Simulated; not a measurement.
# Is CaAlAg in the AlB2 type a stable metal?, part 3 of 3

Question: is the lattice of CaAlAg in the AlB2 type stable, and if so, what are its coupling constant and resistivity?

DFT PBE, scalar-relativistic, plane waves, PAW; PAW set soft_1.

So far, lowest on path (cm⁻¹): step 5 (lattice stability: q 2×2×2, k 4×4×4) -162; step 6 (k-mesh 6×6×6, q mesh 3×3×2) -97.4. The relaxed cell has a = 4.682, c = 3.655 Å (conventional setting).

The structure was built from a prototype and need not be the compound's stable phase.

**7. Phonons: Fermi–Dirac smearing of 0.3 eV**

The phonons are repeated on the same meshes with a wide Fermi–Dirac smearing, to see whether the soft mode comes from sharp features of the Fermi surface.

Contents of input.yaml:

```yaml
crystal:
  lattice:
    - [4.6823643433, -3.0762e-06, 0.0]
    - [-2.3411795076, 4.0550480092, 0.0]
    - [0.0, 0.0, 3.6552929526]
  atoms:
    - { symbol: Ca, position: [0.0, 0.0, 0.0] }
    - { symbol: Al, position: [0.3333333333, 0.6666666667, 0.5] }
    - { symbol: Ag, position: [0.6666666667, 0.3333333333, 0.5] }
kpoints:
  mp_grid: { grid: [6, 6, 6] }
hamiltonian:
  xc: pbe
  pseudopotentials: { kind: paw, paw: { folder: soft_1 } }
scf:
  occupations: { method: fermi_dirac, width: 0.3 }
output:
  eigenvalues: true
phonons:
  method: dfpt
  qmesh: [3, 3, 2]
  temperatures: { t_max: 1000, t_step: 50 }
  qpath:
    path:
      - [[0.0, 0.0, 0.0], [0.5, 0.0, 0.0], [0.33333333, 0.33333333, 0.0], [0.0, 0.0, 0.0], [0.0, 0.0, 0.5], [0.5, 0.0, 0.5], [0.33333333, 0.33333333, 0.5], [0.0, 0.0, 0.5]]
      - [[0.5, 0.0, 0.5], [0.5, 0.0, 0.0]]
      - [[0.33333333, 0.33333333, 0.5], [0.33333333, 0.33333333, 0.0]]
    npoints: 10
```

Command:

```sh
$ dft run input.yaml --threads 4 --pin off --max-ram 12288MiB --backend cpu --events-out ev --progress --plain --runs-dir out
```

Numbers of over 12 decimals in the logs are rounded to 6 here.

The program printed:

```text
[...]
band count auto-derived: 22 (N_el = 32.0; filled up to band 16; 20 by the electrons, moments and atoms)
[...]
Crystal: 3 atoms, lattice volume = 69.404 Å³
Basis set: ecut = 420 eV, 1339 PW (Γ), exchange–correlation on 64×64×50 points (8 copies of the dense FFT grid, shifted against one another)
Bands: 22, of which v1, the nominal top of the filled ones, is band 16 counted from 1 (15 counted from 0)
Symmetry: 12 space group operations
k-points: 28 of 216 (time reversal used)
[...]
SCF iter   1: F=—  HF=-9951.004506 eV  |F-HF|=—  |Δ(HF+E_count)|=         —  Δρ=1.86e-1  dr2=3.94e1  ethr=3.10e-3  ⟨swp⟩=7.1  Hψ=3391  notcnv=0
[...]
SCF iter  13: F=-9946.110181 eV  HF=-9946.110181 eV  |F-HF|=3.64e-12  |Δ(HF+E_count)|=  2.73e-11  Δρ=3.20e-8  dr2=8.49e-13  ethr=1.00e-12  ⟨swp⟩=5.5  Hψ=2502  notcnv=0
SCF 1 converged in 13 iterations: F = -9946.110181 eV  dr2 = 8.49e-13
[...]
SCF iter   3: F=-9946.110181 eV  HF=-9946.110181 eV  |F-HF|=1.82e-12  |Δ(HF+E_count)|=  7.28e-12  Δρ=7.04e-8  dr2=2.61e-12  ethr=1.00e-12  ⟨swp⟩=1.0  Hψ=1344  notcnv=0
SCF 2 converged in 3 iterations: F = -9946.110181 eV  dr2 = 2.61e-12
[...]
SCF converged after 13 iterations
Free energy (F): -9946.110181 eV
[...]
Internal energy: -9945.640365 eV  (E = F + TS)
E sigma→0 (E₀):  -9945.875273 eV
Entropy (-TS):   -0.469816 eV (-156.605 meV/atom)
Fermi energy:    8.911902 eV
[...]
--- Band table (eV; the first three rows and the last of 28) ---
  k-point 0: bands = [... 12 lower, 4.4021, 4.4021, 9.2866, 9.2866, 10.2020, 11.7950, 12.3933, 12.7738, ... 2 higher]
  k-point 1: bands = [... 12 lower, 4.3265, 4.3265, 9.6102, 9.6102, 9.6540, 11.4028, 11.8657, 11.8657, ... 2 higher]
  k-point 2: bands = [... 12 lower, 4.1806, 4.6332, 7.5777, 10.5072, 10.5072, 11.1653, 11.1653, 12.2142, ... 2 higher]
  k-point 27: bands = [... 12 lower, 4.2657, 5.7884, 6.8503, 8.1716, 8.1782, 9.2215, 12.0406, 13.2542, ... 2 higher]
[...]
ASR residual: 2.419e-3 → 0.000e0 eV/Å²; symmetrization residual: 4.496e-6 eV/Å²
  ASR residual per site (eV/Å²): 2.42e-3 4.31e-5 2.48e-4
  Γ frequencies (cm⁻¹): 0.00 0.00 0.00 119.24 148.03 148.03 200.91 241.82 241.82
--- Phonons (arbitrary-q DFPT): 6 irreducible q on the 3×3×2 mesh ---
[...]
interpolated dispersion: 93 rows × 9 modes
[...]
```

Wall time 2.6 min (4 threads of Arm Neoverse V1, shared host); peak memory 0.82 GiB.

This step gave:

```yaml
share_of_imaginary_modes_in_the_plain_interpolation_between_solved_wavevectors: 0.0407
highest_frequency_solved_or_plainly_interpolated: 262.9 cm⁻¹
```

Solved on the 3×3×2 mesh alone; all other wavevectors are interpolated. Phonon branches along the path, in cm⁻¹:

```csv
point,branch 1,branch 2,branch 3,branch 4,branch 5,branch 6,branch 7,branch 8,branch 9
Γ,0,0,0,119,148,148,201,242,242
halfway,50,54,86,120,138,141,190,239,247
M,70,84,102,122,132,149,170,237,252
halfway,70,86,98,118,138,153,165,239,252
K,71,90,92,113,151,152,156,241,252
halfway,56,61,93,121,134,141,186,239,248
Γ,0,0,0,119,148,148,201,242,242
halfway,42,55,55,104,150,150,191,239,239
A,38,60,77,77,154,154,197,235,235
halfway,-66,58,82,91,151,164,187,239,245
L,-92,55,87,105,151,171,176,243,254
halfway,-91,47,91,105,153,171,177,237,260
H,-90,37,94,105,155,171,177,233,263
halfway,-72,55,85,94,152,166,185,236,250
A,38,60,77,77,154,154,197,235,235
jump to L,-92,55,87,105,151,171,176,243,254
halfway,33,83,86,104,137,167,169,244,248
M,70,84,102,122,132,149,170,237,252
jump to H,-90,37,94,105,155,171,177,233,263
halfway,54,63,93,105,134,165,171,244,252
K,71,90,92,113,151,152,156,241,252
```

The phonon branches as a text plot (rows in cm⁻¹):

```
    255 |    *********                **********   **  ******* **
    241 |********************************** *********************
    226 |                                  *
    211 |
    196 |****          *************            ***
    181 |    *        *             ************   **     **
    167 |     ****  **              *************  **************
    152 |**   ********   ****************************   ****   **
    137 |  *******  *****                            **     ** *
    122 |*********  *********                          ***    **
    107 |     **  **         *        ********     ************ *
     93 |   **  *******       *     ************   ****   *******
     78 |  * **** **** *       *******         ****  *****    *
     63 |    *****  *** *     ********          *****  ***   ****
     48 |  **          *     ****     *****  ***           ***
     33 | *             *   **   *         **     *   *   *
     19 |**              * *      *                         *
      4 |*                *
    -11 |                                        *
    -26 |
    -41 |                          *            *    *
    -55 |
    -70 |                           **         *           *
    -85 |                             *********    **     *
         Γ     M   K      Γ      A     L   H     A|L    M|H     K
```

Lowest modes at the softest wavevector of the mesh. Modes at q = (0.333, 0.333, 0.500), with each element's share of the kinetic energy (negative means imaginary):

```csv
mode,frequency (cm⁻¹),Ca %,Al %,Ag %
1,-89.5,20,80,0
2,37.4,7,0,93
3,94.0,0,4,96
4,105.1,0,0,100
5,154.7,93,0,7
6,171.4,80,20,0
```

Displacements in mode 1 (-89.5 cm⁻¹), the largest set to 1, in the home cell (x, y, z of the real part, then of the imaginary part):
```
Ca1  0.00 -0.29  0.00  0.29  0.00  0.00
Al2  0.00  0.00 -1.00  0.00  0.00  0.00
Ag3  0.00  0.00  0.00  0.00  0.00  0.00
```

Displacements in mode 5 (154.7 cm⁻¹), the largest set to 1, in the home cell (x, y, z of the real part, then of the imaginary part):
```
Ca1  0.87  0.50  0.00  0.50 -0.87  0.00
Al2  0.00  0.00  0.00  0.00  0.00  0.00
Ag3  0.00  0.00 -0.24  0.00  0.00  0.00
```

Among the solved wavevectors the lowest mode, translations apart, is -89.5 cm⁻¹, imaginary.

For the lowest on path, step 6 gave -97.4 cm⁻¹; this run, with occupations Fermi-Dirac and smearing width 0.3 eV, gives -92.4 cm⁻¹.

**8. Summary of results**

- phonon run of the rows without a label of their own: PBE, q 3×3×2, k 6×6×6
- softest mode on the q mesh: -89.9 cm⁻¹ at q = (-0.333, -0.333, 0.5)
- highest frequency, solved or plainly interpolated: 267 cm⁻¹

In words: The lattice is dynamically unstable at this level: a mode at q = (-0.333, -0.333, 0.5) is imaginary, 89.9i cm⁻¹, so no harmonic coupling constant or resistivity is defined for this structure. These meshes are coarse, and single modes of a metal can move by tens of cm⁻¹ with the k mesh. The coarser mesh found an imaginary mode at another wavevector, which this mesh lacks. The phonon runs are not spin-polarised. The structure was built by hand as an ordered model, and its stability against other phases was not tested.

[Logs are printed without paths, hosts, clocks, repeated set-up lines and the standing remarks that a program may print on its own settings, such as how far it seeks lower states.]

[Hosts, paths, dates, database ids (printed as entryN), source tags and the programs' standing remarks are cut or masked in the printed files.]
